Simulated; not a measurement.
## Band gap of AlP (honeycomb monolayer) from density functionals to GW

Aim: the gap of AlP (honeycomb monolayer) at several levels of theory on one structure, with the time that each takes.

Main program and level: unnamed code; density functionals, hybrids and G0W0, plane waves, PAW.

Most raw output is cut from this account.

In doubt: masses and optical values from hybrid runs of this build are listed as unsure (step 6), which bears on the screening that GW takes from such a start.

### 1. Starting point

The cell holds 2 atoms: 1 Al and 1 P. Its edges and angles: a = 3.894 Å, b = 3.894 Å, c = 23.200 Å, α = 90.0°, β = 90.0°, γ = 120.0°. Vacuum lies along c.

The structure was relaxed with LDA. The runs that relaxed it are not among those shown. The Coulomb interaction is cut off across the vacuum.

### 2. LDA on the 6×6×1 mesh

The cheap functional maps the bands first; the places of the edges decide which points the dearer methods must see.

This step: DFT, LDA, plane waves, PAW; PAW set soft_1.

input.yaml reads:

```yaml
crystal:
  lattice:
    - [3.8935174208, 0.0, 0.0]
    - [-1.9467587104, 3.3718849965, 0.0]
    - [0.0, 0.0, 23.2]
  atoms:
    - { symbol: Al, position: [0.3333333333, 0.6666666667, 0.4996058918] }
    - { symbol: P, position: [0.6666666667, 0.3333333333, 0.5003941082] }
  periodic: [true, true, false]
kpoints:
  mp_grid: { grid: [6, 6, 1] }
  band_path:
    path:
      - [0, 0, 0]
      - [0.5, 0, 0]
      - [0.3333333333333, 0.3333333333333, 0]
      - [0, 0, 0]
    npoints: 10
hamiltonian:
  xc: lda
  pseudopotentials: { kind: paw, paw: { folder: soft_1 }, xc_functional: pbe }
scf:
  occupations: { method: fermi_dirac, width: 0.02 }
  n_extra_bands: 4
output:
  eigenvalues: true
  write_density: true
  write_potential: true
  elf: true
  volumetric_format: npy
```

Run with:

```bash
$ dft run input.yaml --threads 4 --pin off --max-ram 17510MiB --backend cpu --events-out ev --progress --plain --runs-dir out
```

Wall time 1.8 s (4 threads of Arm Neoverse V2, shared host); peak memory 0.41 GiB; 6.2 s of CPU time.

Numbers from this step:

- filled bands: 4
- gap: 2.271 eV
- valence top at: K
- conduction bottom at: M
- least direct gap: 2.597 eV
- cell height: 23.2 Å
- thickness between outer atoms: 0.01829 Å
- ionisation potential (top face): 5.566 eV
- electron affinity (top face): 3.295 eV

The gap is indirect, with the least direct gap 0.33 eV higher.

### 3. HSE06 on the 3×3×1 mesh

The screened hybrid is the usual rung above semilocal functionals: a quarter of exact exchange, cut off beyond a few ångström.

This step: DFT, HSE06, plane waves, PAW; PAW set soft_1.

input.yaml reads:

```yaml
crystal:
  lattice:
    - [3.8935174208, 0.0, 0.0]
    - [-1.9467587104, 3.3718849965, 0.0]
    - [0.0, 0.0, 23.2]
  atoms:
    - { symbol: Al, position: [0.3333333333, 0.6666666667, 0.4996058918] }
    - { symbol: P, position: [0.6666666667, 0.3333333333, 0.5003941082] }
  periodic: [true, true, false]
kpoints:
  mp_grid: { grid: [3, 3, 1] }
  band_path:
    path: [[0.0, 0.0, 0.0], [0.5, 0.0, 0.0], [0.3333333333, 0.3333333333, 0.0]]
    npoints: 1
hamiltonian:
  xc: hse06
  pseudopotentials: { kind: paw, paw: { folder: soft_1 } }
scf:
  occupations: { method: fixed }
  n_extra_bands: 4
  convergence: { dr2_threshold: 1.0e-10 }
output:
  eigenvalues: true
```

The job ended after 5.1 s (4 threads; peak memory 0.59 GiB).

This step gave:

```
gap                             : 3.283 eV
valence top at                  : K
conduction bottom at            : M
least direct gap                : 3.473 eV
cell height                     : 23.2 Å
thickness between outer atoms   : 0.01829 Å
ionisation potential (top face) : 5.824 eV
electron affinity (top face)    : 2.542 eV
exact-exchange fraction         : 0.25
```

The gap stands +1.01 eV against LDA.

### 4. PBE0 on the 3×3×1 mesh

PBE0 differs from HSE06 by long-range exchange, so the pair shows what that tail is worth.

This step: DFT, PBE0, plane waves, PAW; PAW set soft_1.

input.yaml, as its differences from that of step 3:

```diff
@@ -15,3 +15,3 @@
 hamiltonian:
-  xc: hse06
+  xc: pbe0
   pseudopotentials: { kind: paw, paw: { folder: soft_1 } }
@@ -20,3 +20,2 @@
   n_extra_bands: 4
-  convergence: { dr2_threshold: 1.0e-10 }
 output:
```

Elapsed: 5.1 s, on 4 threads; peak memory 0.58 GiB.

This step gave:

| Quantity | Value |
| --- | --- |
| gap | 4.005 eV |
| valence top at | K |
| conduction bottom at | M |
| least direct gap | 4.198 eV |
| ionisation potential (top face) | 6.195 eV |
| electron affinity (top face) | 2.190 eV |

The gap stands +1.73 eV against LDA.

### 5. G0W0@LDA, 6×6×1 mesh, 590 empty bands, screening to 90 eV, PAW set soft_1 files

G0W0 replaces the xc potential by the self-energy, built once from these orbitals. Only a window of levels is corrected, while the sums run over the empty bands that the input names. This step takes PAW set soft_1 files.

This step: G0W0 on LDA, plane waves, PAW; PAW set soft_1.

input.yaml reads:

```yaml
crystal:
  lattice:
    - [3.8935174208, 0.0, 0.0]
    - [-1.9467587104, 3.3718849965, 0.0]
    - [0.0, 0.0, 23.2]
  atoms:
    - { symbol: Al, position: [0.3333333333, 0.6666666667, 0.4996058918] }
    - { symbol: P, position: [0.6666666667, 0.3333333333, 0.5003941082] }
  periodic: [true, true, false]
kpoints:
  mp_grid: { grid: [6, 6, 1] }
hamiltonian:
  xc: lda
  pseudopotentials: { kind: paw, paw: { folder: soft_1 }, xc_functional: pbe }
scf:
  occupations: { method: fixed }
  convergence: { dr2_threshold: 1.0e-10 }
gw:
  n_empty_bands: 590
  ecut_chi: 90.0
  qp_bands: [v2, c2]
  qp_kpoints: band_edges
  screening: { model: contour_deformation }
```

The job ended after 4.1 min (4 threads; peak memory 5.9 GiB; 16 min of CPU time).

Numbers from this step:

* bands summed: 594
* plane waves in the screening matrix: 533
* G0W0 gap on the mesh: 4.078 eV
* k of the valence top: 0.3333, 0.3333, 0
* k of the conduction bottom: 0, -0.5, 0
* starting gap on the mesh: 2.271 eV
* least direct G0W0 gap on the computed points: 4.207 eV

The gap on the mesh goes from 2.27 eV to 4.08 eV, a correction of +1.81 eV. Between the two edge states, bare exchange in place of the xc potential would open the gap by 6.47 eV, and correlation takes back 4.67 eV.

### 6. G0W0@HSE06, 6×6×1 mesh, 274 empty bands, screening to 54 eV, PAW set soft_1 files

One-shot GW remembers its start. Another functional's orbitals and levels show by how much. Bands and cutoff are not those of the step before, so part of the change comes from them.

This step: G0W0 on HSE06, plane waves, PAW; PAW set soft_1.

input.yaml, the sections that differ from step 5:

```yaml
hamiltonian:
  xc: hse06
  pseudopotentials: { kind: paw, paw: { folder: soft_1 } }
scf:
  occupations: { method: fixed }
gw:
  n_empty_bands: 274
  ecut_chi: 54.0
  qp_bands: [v2, c2]
  qp_kpoints: band_edges
  screening: { model: contour_deformation }
# crystal, kpoints: as in step 5
```

Run time: 2.4 min. Hardware: 4 threads; peak memory 2.3 GiB; 8.8 min of CPU time.

This step gave:

| Item | Value |
| --- | --- |
| bands summed | 278 |
| plane waves in the screening matrix | 285 |
| G0W0 gap on the mesh | 4.637 eV |
| k of the valence top | 0.3333, 0.3333, 0 |
| k of the conduction bottom | 0, -0.5, 0 |
| starting gap on the mesh | 3.268 eV |
| least direct G0W0 gap on the computed points | 4.735 eV |

Against the run with 6×6×1 mesh, 590 empty bands, screening to 90 eV, PAW set soft_1 files on LDA, the gap moves by +0.56 eV, while the start moved by +1.00 eV.

### 7. The ladder

Times are wall times on 4 threads of Arm Neoverse V2, shared host, good to a factor of about two. G0W0 rows are gaps on the mesh, lowered by the amount that the mesh misses the start's edges, a rough step that assumes the same correction there, and left as they are where G0W0 moved an edge. Each GW time includes its own self-consistent start, and the row with a band path holds that path's cost.

```tsv
level	mesh	empty bands, cutoff	gap (eV)	least direct gap (eV)	time
LDA	6×6×1	-	2.27	2.60	1.8 s
HSE06	3×3×1	-	3.28	3.47	5.1 s
PBE0	3×3×1	-	4.01	4.20	5.1 s
G0W0@LDA	6×6×1	590, 90 eV	4.08	-	4.1 min
G0W0@HSE06	6×6×1	274, 54 eV	4.64	-	2.4 min
```

### 8. Results

```
LDA              : 2.27 eV
HSE06            : 3.28 eV
PBE0             : 4.01 eV
G0W0@LDA         : 4.08 eV (594 bands)
G0W0@HSE06       : 4.64 eV (278 bands)
how G0W0 is read : gap on the mesh, lowered by the amount that the mesh misses the start's edges, a rough step that assumes the same correction there
known limits     : not at the basis limit; coarse mesh for a sheet
```

What this shows: The lowest rung within 0.25 eV of G0W0@LDA is PBE0 (4.01 eV), though that yardstick moves with the start of G0W0. Of the functionals, PBE0 lies nearest G0W0@LDA (−0.07 eV), at 0.021 times its time. The G0W0 values span 0.56 eV over their starting points, which themselves span 1.00 eV; the highest and lowest are at different counts of bands, so the spread is not like for like. PBE0 lies 0.72 eV above HSE06, from the long-range exchange that HSE06 screens away. The G0W0 rows differ in bands and cutoff, so their differences hold a basis part of either sign. Bands and cutoff are finite, so the gap is not at the basis limit. The miss can reach some tenths of an eV and take either sign; the mesh is an error of its own. The mesh in the plane is coarse for a sheet; gap and any exciton binding can still move on denser ones.

[Paths, hosts, dates, memory and timing lines, banners, echoed tables and standing remarks are left out of the program output.]

[Logs are printed without paths, hosts, clocks, repeated set-up lines and the standing remarks that a program may print on its own settings, such as how far it seeks lower states.]

[Runs of the session that timed out or met a known fault of the program may be left out.]

[Cells called generated may have been cut or substituted from an entry of the Crystallography Open Database or the Materials Project.]

[Hosts, paths, dates, database ids (printed as entryN), source tags and the programs' standing remarks are cut or masked in the printed files.]
